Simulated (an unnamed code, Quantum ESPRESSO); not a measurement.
# Y(0001), 4 layers, one monolayer of Na on hcp sites: vacuum level and surface dipole, part 3 of 6

Aim: the work function of each face of Y(0001), 4 layers, one monolayer of Na on hcp sites, and how it moves with functional, pseudopotentials and boundary condition.

Quantum ESPRESSO 7.5; plane-wave DFT, PBE, GBRV ultrasoft pseudopotentials; geometry and cross-check by the unnamed code with PAW datasets.

So far. Step 4 (Potential by pp.x): The vacuum is flat to 1.9 meV/Å, so its level is well defined. Inside the slab the curve depends on the local part of the pseudopotentials; only the vacuum level has a meaning of its own. Step 5 (Macroscopic average): Where the running mean is not flat inside, average.x's window, rounded to the grid, doesn't match the spacings there.

## 6. Density by pp.x

plot_num = 0 writes the valence density.

The input, rho.in:

```
&inputpp
  prefix = 'scf'
  outdir = './out'
  filplot = 'rho.dat'
  plot_num = 0
/
```

Launch:

```
> OMP_NUM_THREADS=1 mpirun -n 4 pp.x -in rho.in > rho.out
```

The log of the run:

```text
[banner, memory and clock lines left out]
Program POST-PROC v.7.5 starts

          URL

     ./out/scf.save/

     IMPORTANT: XC functional enforced from input :
     Exchange-correlation= PBE
                           (   1   4   3   4   0   0   0)
     Any further DFT definition will be discarded
     Please, verify this is what you really want

     negative rho (up, down):  1.648E-04 0.000E+00

     Adding external electric field

     Computed dipole along edir(3) :
        Dipole                0.1148 Ry au,          0.2917 Debye
        Dipole field          0.0007 Ry au,

        Potential amp.       -0.0672 Ry
        Total length         50.0724 bohr

     Calling punch_plot, plot_num =   0
     Writing data to file  rho.dat
     Message from routine chdens:
     namelist plot not found or invalid, exiting
```

This step gave:

```
electrons by integration : 53.00 e
```

The valence density, planar mean oscillates, so the rows of the table below give means over windows of 2.88 Å about each position, cut where the curve ends. Its maxima inside the range that stand out by 2 % of the span (Å: e/Å³): 8.3: 0.615, 11.2: 0.614, 14.0: 0.616, 16.8: 0.616, 19.8: 1.11. Its minima: 9.8: 0.103, 12.7: 0.0974, 15.4: 0.107, 18.7: 0.0522.

Mean over planes. Table of valence density, planar mean by z; means over each step:

```csv
z (Å),"valence density, planar mean (e/Å³)"
1.44,3.5e-6
4.32,0.00111
7.20,0.235
10.08,0.335
12.96,0.329
15.84,0.348
18.72,0.309
21.60,0.0376
24.48,1.4e-4
27.36,0
```

Valence density in the ca plane at fractional y = 0.667, with atoms of Y and Na within 0.2 Å of it. It is the smooth field of the valence electrons, not physical close to the nuclei.

Ten steps, logarithmic in the rise over the least value, from '0' (0 e/Å³) to '9' (21 e/Å³), each cell a mean:
```
01110000123311000110000001110000000000000000
00000001355531100000000014641000000000000000
00000001454552100000000037973000000000000000
00000001454552100000000037983000000000000000
00000001355531100000000014641000000000000000
00110000133321000110000001110000000000000000
01111000011110001111000000000000000000000000
11211000000000001121100000000000000000000000
11221000000000001221100000000000000000000000
11111000011100001111000000000000000000000000
```
Columns run along c (16.0 Å, from fractional 0.37 to 0.95 of the cell), rows up along a (3.6 Å). Atoms in or near the plane, at fractional coordinates: Y at (0.51, 0.67), Na at (0.72, 0.67).

The density integrates to 53.000 electrons, as the 53 of the input ask.

## 7. Projected density of states

projwfc.x splits the states by atom and orbital; the spilling says how much the atomic basis misses.

The input, pdos.in:

```
&projwfc
  prefix = 'scf'
  outdir = './out'
  filpdos = 'pdos'
  Emin = -5.119
  Emax = 6.881
  DeltaE = 0.1
  ngauss = 0
  degauss = 0.01
/
```

Launch:

```
> OMP_NUM_THREADS=1 mpirun -n 4 projwfc.x -in pdos.in > pdos.out
```

The log of the run:

```text
[banner, memory and clock lines left out]
Program PROJWFC v.7.5 starts

          URL

     ./out/scf.save/

     IMPORTANT: XC functional enforced from input :
     Exchange-correlation= PBE
                           (   1   4   3   4   0   0   0)
     Any further DFT definition will be discarded
     Please, verify this is what you really want

     negative rho (up, down):  1.648E-04 0.000E+00

     Adding external electric field

     Computed dipole along edir(3) :
        Dipole                0.1148 Ry au,          0.2917 Debye
        Dipole field          0.0007 Ry au,

        Potential amp.       -0.0672 Ry
        Total length         50.0724 bohr

     Gaussian broadening (read from input): ngauss,degauss=   0    0.010000

     Calling projwave ....
     one sub-group per band group will be used

     linear algebra parallelized on   4 procs

  Problem Sizes
  natomwfc =           57
  nx       =           29
  nbnd     =           32
  nkstot   =           20
  npwx     =         2462
  nkb      =           85

     Atomic states used for projection
     (read from pseudopotential files):

     state #   1: atom   1 (Y  ), wfc  1 (l=0 m= 1)
     state #   2: atom   1 (Y  ), wfc  2 (l=1 m= 1)
     state #   3: atom   1 (Y  ), wfc  2 (l=1 m= 2)
     state #   4: atom   1 (Y  ), wfc  2 (l=1 m= 3)
     state #   5: atom   1 (Y  ), wfc  3 (l=2 m= 1)
     state #   6: atom   1 (Y  ), wfc  3 (l=2 m= 2)
     state #   7: atom   1 (Y  ), wfc  3 (l=2 m= 3)
     state #   8: atom   1 (Y  ), wfc  3 (l=2 m= 4)
     state #   9: atom   1 (Y  ), wfc  3 (l=2 m= 5)
     state #  10: atom   1 (Y  ), wfc  4 (l=0 m= 1)
     state #  11: atom   1 (Y  ), wfc  5 (l=1 m= 1)
     state #  12: atom   1 (Y  ), wfc  5 (l=1 m= 2)
     state #  13: atom   1 (Y  ), wfc  5 (l=1 m= 3)
     state #  14: atom   2 (Y  ), wfc  1 (l=0 m= 1)
     state #  15: atom   2 (Y  ), wfc  2 (l=1 m= 1)
     state #  16: atom   2 (Y  ), wfc  2 (l=1 m= 2)
     state #  17: atom   2 (Y  ), wfc  2 (l=1 m= 3)
     state #  18: atom   2 (Y  ), wfc  3 (l=2 m= 1)
     state #  19: atom   2 (Y  ), wfc  3 (l=2 m= 2)
     state #  20: atom   2 (Y  ), wfc  3 (l=2 m= 3)
     state #  21: atom   2 (Y  ), wfc  3 (l=2 m= 4)
     state #  22: atom   2 (Y  ), wfc  3 (l=2 m= 5)
     state #  23: atom   2 (Y  ), wfc  4 (l=0 m= 1)
     state #  24: atom   2 (Y  ), wfc  5 (l=1 m= 1)
     state #  25: atom   2 (Y  ), wfc  5 (l=1 m= 2)
     state #  26: atom   2 (Y  ), wfc  5 (l=1 m= 3)
     state #  27: atom   3 (Y  ), wfc  1 (l=0 m= 1)
     state #  28: atom   3 (Y  ), wfc  2 (l=1 m= 1)
     state #  29: atom   3 (Y  ), wfc  2 (l=1 m= 2)
     state #  30: atom   3 (Y  ), wfc  2 (l=1 m= 3)
     state #  31: atom   3 (Y  ), wfc  3 (l=2 m= 1)
     state #  32: atom   3 (Y  ), wfc  3 (l=2 m= 2)
     state #  33: atom   3 (Y  ), wfc  3 (l=2 m= 3)
     state #  34: atom   3 (Y  ), wfc  3 (l=2 m= 4)
     state #  35: atom   3 (Y  ), wfc  3 (l=2 m= 5)
     state #  36: atom   3 (Y  ), wfc  4 (l=0 m= 1)
     state #  37: atom   3 (Y  ), wfc  5 (l=1 m= 1)
     state #  38: atom   3 (Y  ), wfc  5 (l=1 m= 2)
     state #  39: atom   3 (Y  ), wfc  5 (l=1 m= 3)
     state #  40: atom   4 (Y  ), wfc  1 (l=0 m= 1)
     state #  41: atom   4 (Y  ), wfc  2 (l=1 m= 1)
     state #  42: atom   4 (Y  ), wfc  2 (l=1 m= 2)
     state #  43: atom   4 (Y  ), wfc  2 (l=1 m= 3)
     state #  44: atom   4 (Y  ), wfc  3 (l=2 m= 1)
     state #  45: atom   4 (Y  ), wfc  3 (l=2 m= 2)
     state #  46: atom   4 (Y  ), wfc  3 (l=2 m= 3)
     state #  47: atom   4 (Y  ), wfc  3 (l=2 m= 4)
     state #  48: atom   4 (Y  ), wfc  3 (l=2 m= 5)
     state #  49: atom   4 (Y  ), wfc  4 (l=0 m= 1)
     state #  50: atom   4 (Y  ), wfc  5 (l=1 m= 1)
     state #  51: atom   4 (Y  ), wfc  5 (l=1 m= 2)
     state #  52: atom   4 (Y  ), wfc  5 (l=1 m= 3)
     state #  53: atom   5 (Na ), wfc  1 (l=0 m= 1)
     state #  54: atom   5 (Na ), wfc  2 (l=1 m= 1)
     state #  55: atom   5 (Na ), wfc  2 (l=1 m= 2)
     state #  56: atom   5 (Na ), wfc  2 (l=1 m= 3)
     state #  57: atom   5 (Na ), wfc  3 (l=0 m= 1)

[... projections of each state ...]
Lowdin Charges:

     Atom #   1: total charge =  10.9812, s =  2.4139,
     Atom #   1: total charge =  10.9812, p =  6.7553, pz=  2.2098, px=  2.2728, py=  2.2728,
     Atom #   1: total charge =  10.9812, d =  1.8120, dz2=  0.2724, dxz=  0.3762, dyz=  0.3762, dx2-y2=  0.3936, dxy=  0.3936,
     Atom #   2: total charge =  10.9990, s =  2.3026,
     Atom #   2: total charge =  10.9990, p =  6.8379, pz=  2.2646, px=  2.2867, py=  2.2867,
     Atom #   2: total charge =  10.9990, d =  1.8584, dz2=  0.3793, dxz=  0.3713, dyz=  0.3713, dx2-y2=  0.3683, dxy=  0.3683,
     Atom #   3: total charge =  11.0254, s =  2.2996,
     Atom #   3: total charge =  11.0254, p =  6.8264, pz=  2.2678, px=  2.2793, py=  2.2793,
     Atom #   3: total charge =  11.0254, d =  1.8994, dz2=  0.4303, dxz=  0.3693, dyz=  0.3693, dx2-y2=  0.3652, dxy=  0.3652,
     Atom #   4: total charge =  11.3227, s =  2.3989,
     Atom #   4: total charge =  11.3227, p =  7.0004, pz=  2.3657, px=  2.3173, py=  2.3173,
     Atom #   4: total charge =  11.3227, d =  1.9233, dz2=  0.3943, dxz=  0.3811, dyz=  0.3811, dx2-y2=  0.3834, dxy=  0.3834,
     Atom #   5: total charge =   8.6234, s =  2.6280,
     Atom #   5: total charge =   8.6234, p =  5.9954, pz=  1.9977, px=  1.9988, py=  1.9988,
     Atom #   5: total charge =   8.6234, d =  0.0000, dz2=  0.0000, dxz=  0.0000, dyz=  0.0000, dx2-y2=  0.0000, dxy=  0.0000,
     Spilling Parameter:   0.0009
```

Read from the output:

| Property | Result |
| --- | --- |
| spilling of the projection | 9.00e-4 |

Projected DOS an atom over height of the atomic layer and energy from the Fermi level. Columns are the atomic layers from the bottom up.

Values in states/eV, 22 rows by 5 columns, each cell a mean:
```
1.25 0.69 0.68 1.57 0.50
3.60 1.47 1.59 2.27 0.30
2.09 1.96 1.69 1.75 0.12
1.42 1.50 1.60 1.81 0.27
0.94 0.82 0.83 1.09 0.25
0.98 1.05 1.16 1.27 0.29
0.79 0.94 0.95 0.86 0.34
0.34 0.26 0.20 0.37 0.07
0.51 0.52 0.53 0.57 0.15
0.16 0.25 0.28 0.21 0.03
0.24 0.15 0.11 0.23 0.06
0.15 0.23 0.25 0.20 0.03
0.03 0.05 0.05 0.04 0.01
0.01 0.02 0.03 0.02 0.00
0.00 0.00 0.00 0.00 0.00
0.00 0.00 0.00 0.00 0.00
0.00 0.00 0.00 0.00 0.00
0.00 0.00 0.00 0.00 0.00
0.00 0.00 0.00 0.00 0.00
0.00 0.00 0.00 0.00 0.00
0.00 0.00 0.00 0.00 0.00
0.00 0.00 0.00 0.00 0.00
```
Columns: height of the atomic layer (Å) from 8.3 to 19.8; rows upwards: energy from the Fermi level (eV) from -8.00 to 0.799.

The atomic orbitals miss 0.1 % of the occupied states; for empty states the projections can miss much more.

## 8. SCF with pw.x: open boundaries by the effective screening medium

Open boundaries by another road: assume_isolated = 'esm' with bc1, the slab centred on z = 0.

The input, esm.in:

```
&control
  prefix = 'esm'
  outdir = './out'
  pseudo_dir = './pseudo'
  calculation = 'scf'
  tprnfor = .true.
/
&system
  ibrav = 0
  nat = 5
  ntyp = 2
  ecutwfc = 40
  ecutrho = 200
  occupations = 'smearing'
  smearing = 'mv'
  degauss = 0.02
  assume_isolated = 'esm'
  esm_bc = 'bc1'
/
&electrons
  conv_thr = 1e-07
  mixing_beta = 0.4
  electron_maxstep = 120
  mixing_mode = 'local-TF'
/
ATOMIC_SPECIES
  Y   88.9058  y_pbe_v1.4.uspp.F.UPF
  Na  22.9898  na_pbe_v1.5.uspp.F.UPF
CELL_PARAMETERS angstrom
  3.64999999999238 0.00000000000000 0.00000000000000
  1.82499999999619 3.16099272380660 0.00000000000000
  0.00000000000000 0.00000000000000 27.60122500000000
ATOMIC_POSITIONS crystal
  Y   0.666666666667 0.666666666667 -0.208930642739
  Y   -0.000000000000 -0.000000000000 -0.105055724139
  Y   0.666666666667 0.666666666667 -0.000324131424
  Y   -0.000000000000 -0.000000000000 0.100899148668
  Na  0.666666666667 0.666666666667 0.208930642739
K_POINTS automatic
  6 6 1 0 0 0
```

Launch:

```
> OMP_NUM_THREADS=1 mpirun -n 4 pw.x -nk 2 -in esm.in > esm.out
```

The log of the run:

```text
[banner, memory and clock lines left out]
Program PWSCF v.7.5 starts
[citation notice left out]

[...]
Message from routine setup:
[...]
bravais-lattice index     =            0
     lattice parameter (alat)  =       6.8975  a.u.
     unit-cell volume          =    2149.0243 (a.u.)^3
     number of atoms/cell      =            5
     number of atomic types    =            2
     number of electrons       =        53.00
     number of Kohn-Sham states=           32
     kinetic-energy cutoff     =      40.0000  Ry
     charge density cutoff     =     200.0000  Ry
     scf convergence threshold =      1.0E-07
     mixing beta               =       0.4000
     number of iterations used =            8  local-TF  mixing
     Exchange-correlation=  SLA  PW   PBX  PBC
                           (   1   4   3   4   0   0   0)

     Effective Screening Medium Method
     Boundary Conditions: Vacuum-Slab-Vacuum
     total charge in unit cell        =   0.0000
     grid points for fit at edges     =        4

[...]
PseudoPot. # 1 for Y  read from file:
     ./pseudo/y_pbe_v1.4.uspp.F.UPF
     Pseudo is Ultrasoft + core correction, Zval = 11.0
     Generated by new atomic code, or converted to UPF format
     Using radial grid of  885 points,  6 beta functions with:
                l(1) =   0
                l(2) =   0
                l(3) =   1
                l(4) =   1
                l(5) =   2
                l(6) =   2
     Q(r) pseudized with  8 coefficients,  rinner =    1.200   1.200   1.200
                                                       1.200   1.200

     PseudoPot. # 2 for Na read from file:
     ./pseudo/na_pbe_v1.5.uspp.F.UPF
     Pseudo is Ultrasoft, Zval =  9.0
     Generated by new atomic code, or converted to UPF format
     Using radial grid of  819 points,  5 beta functions with:
                l(1) =   0
                l(2) =   0
                l(3) =   1
                l(4) =   1
                l(5) =   2
     Q(r) pseudized with  8 coefficients,  rinner =    1.250   1.250   1.250
                                                       1.250   1.250

     atomic species   valence    mass     pseudopotential
     Y                11.00    88.90580     Y ( 1.00)
     Na                9.00    22.98980     Na( 1.00)

      6 Sym. Ops. (no inversion) found

[...]
number of k points=     7  Marzari-Vanderbilt smearing, width (Ry)=  0.0200
[...]
Dense  grid:   102583 G-vectors     FFT dimensions: (  32,  32, 240)

     Smooth grid:    73219 G-vectors     FFT dimensions: (  27,  27, 216)

     Initial potential from superposition of free atoms

     starting charge      52.9758, renormalised to      53.0000

     negative rho (up, down):  4.015E-04 0.000E+00
     Starting wfcs are   57 randomized atomic wfcs

     Self-consistent Calculation

     iteration #  1     ecut=    40.00 Ry     beta= 0.40
     Davidson diagonalization with overlap
     ethr =  1.00E-02,  avg # of iterations =  1.1

     negative rho (up, down):  3.044E-07 0.000E+00

     total energy              =    -466.52742883 Ry
     estimated scf accuracy    <       2.39374243 Ry

     iteration #  2     ecut=    40.00 Ry     beta= 0.40
[...]
total energy              =    -466.43657420 Ry
     estimated scf accuracy    <       1.31322925 Ry

     iteration #  3     ecut=    40.00 Ry     beta= 0.40
[...]
total energy              =    -466.46349793 Ry
     estimated scf accuracy    <       0.29081480 Ry

     iteration #  4     ecut=    40.00 Ry     beta= 0.40
[...]
total energy              =    -466.49411328 Ry
     estimated scf accuracy    <       0.27335691 Ry

     iteration #  5     ecut=    40.00 Ry     beta= 0.40
[...]
total energy              =    -466.47212115 Ry
     estimated scf accuracy    <       0.21041558 Ry

     iteration #  6     ecut=    40.00 Ry     beta= 0.40
[...]
c_bands:  1 eigenvalues not converged
[...]
total energy              =    -466.48700123 Ry
     estimated scf accuracy    <       0.12904445 Ry

[...]
iteration # 40     ecut=    40.00 Ry     beta= 0.40
[...]
negative rho (up, down):  1.813E-04 0.000E+00

[...]
total energy              =    -466.53442863 Ry
     estimated scf accuracy    <       0.00000069 Ry

     iteration # 41     ecut=    40.00 Ry     beta= 0.40
[...]
negative rho (up, down):  1.725E-04 0.000E+00

[...]
total energy              =    -466.53443571 Ry
     estimated scf accuracy    <       0.00000013 Ry

     iteration # 42     ecut=    40.00 Ry     beta= 0.40
[...]
negative rho (up, down):  1.695E-04 0.000E+00

[...]
total energy              =    -466.53443658 Ry
     estimated scf accuracy    <       0.00000090 Ry

     iteration # 43     ecut=    40.00 Ry     beta= 0.40
[...]
negative rho (up, down):  1.653E-04 0.000E+00

[...]
End of self-consistent calculation

          k = 0.0000 0.0000 0.0000 (  9063 PWs)   bands (ev):

   -55.7710 -46.0035 -45.7589 -45.4713 -45.4168 -27.7098 -27.6732 -27.6732
   -26.0810 -25.8595 -25.7729 -25.7729 -25.5498 -25.5478 -25.5478 -25.2879
   -25.2738 -25.2738 -25.2212 -25.2212  -7.2686  -6.7068  -5.8964  -5.0845
    -4.5724  -2.6892  -2.4701  -2.1029  -1.6779  -1.2508  -1.2213  -1.1366

          k = 0.0000 0.1925 0.0000 (  9124 PWs)   bands (ev):

   -55.7706 -45.9950 -45.7501 -45.4617 -45.4097 -27.7085 -27.6821 -27.6753
   -26.0631 -25.8681 -25.8369 -25.7943 -25.6497 -25.5700 -25.5363 -25.3735
   -25.3008 -25.2981 -25.2802 -25.2385  -6.7158  -6.1817  -5.4149  -4.6206
    -4.1145  -2.7175  -2.5343  -2.3669  -1.9492  -1.8751  -1.7334  -1.4095

[...]
the Fermi energy is    -2.8307 ev

!    total energy              =    -466.53443844 Ry
     estimated scf accuracy    <       0.00000005 Ry
     smearing contrib. (-TS)   =      -0.00321833 Ry
     internal energy E=F+TS    =    -466.53122011 Ry

     The total energy is F=E-TS. E is the sum of the following terms:
     one-electron contribution =    7314.10124418 Ry
     hartree contribution      =   -3667.58218414 Ry
     xc contribution           =    -123.54111216 Ry
     ewald contribution        =   -3989.50916799 Ry

     convergence has been achieved in  43 iterations

     negative rho (up, down):  1.653E-04 0.000E+00

     Forces acting on atoms (cartesian axes, Ry/au):

     atom    1 type  1   force =     0.00000000    0.00000000    0.00622384
     atom    2 type  1   force =     0.00000000    0.00000000   -0.00579224
     atom    3 type  1   force =    -0.00000000   -0.00000000   -0.00001758
     atom    4 type  1   force =     0.00000000    0.00000000   -0.00067280
     atom    5 type  2   force =     0.00000000    0.00000000   -0.00005103

     Total force =     0.008529     Total SCF correction =     0.000679

[...]
```

This step gave:

| Quantity | Value |
| --- | --- |
| Fermi energy | -2.831 eV |
| vacuum line at the lower end of the cell, over the Fermi level | 3.305 eV |
| vacuum line at the upper end of the cell, over the Fermi level | 2.356 eV |

The potential energy, planar mean oscillates, so the rows of the table below give means over windows of 2.88 Å about each position, cut where the curve ends. Its maxima inside the range that stand out by 2 % of the span (Å: eV): -4.4: 0.939, -1.5: 0.783, 1.4: 0.594, 5.8: 25.8. Its minima: -5.8: -20.4, -2.9: -20.0, 0.0: -20.0, 2.8: -20.2, 6.6: -0.174.

Electrostatic potential energy of an electron; zero at the Fermi level. The potential energy, planar mean by z; means over each step:

z (Å), potential energy, planar mean (eV) and a bar from the least value:
```
   -12.36        3.3 ######################
    -9.48        3.2 ######################
    -6.60       -6.6 ##
    -3.72       -7.3 #
    -0.84       -7.3 #
     2.04       -7.7 
     4.92        7.2 ##############################
     7.80        1.7 ###################
    10.68        2.4 ####################
    13.56        2.4 ####################
```

The vacuum levels are read from the outermost 0.7 Å of the cell on either side.

The run needed 43 iterations to bring the estimated error under 1e-07 Ry; the largest force on any atom, held or free, is 0.16 eV/Å.

The upper level is 2.356 eV against 2.354 eV from the periodic run.

(Part 3 of 6 ends here.)

[Logs are printed without paths, hosts, clocks, repeated set-up lines and the standing remarks that a program may print on its own settings, such as how far it seeks lower states.]

[Hosts, paths, dates, database ids (printed as entryN), source tags and the programs' standing remarks are cut or masked in the printed files.]

[Maps of the electrostatic potential energy from the unnamed code leave out the sawtooth potential of an applied field or a dipole correction, so their vacuum need not be flat; planar profiles and work functions include it.]
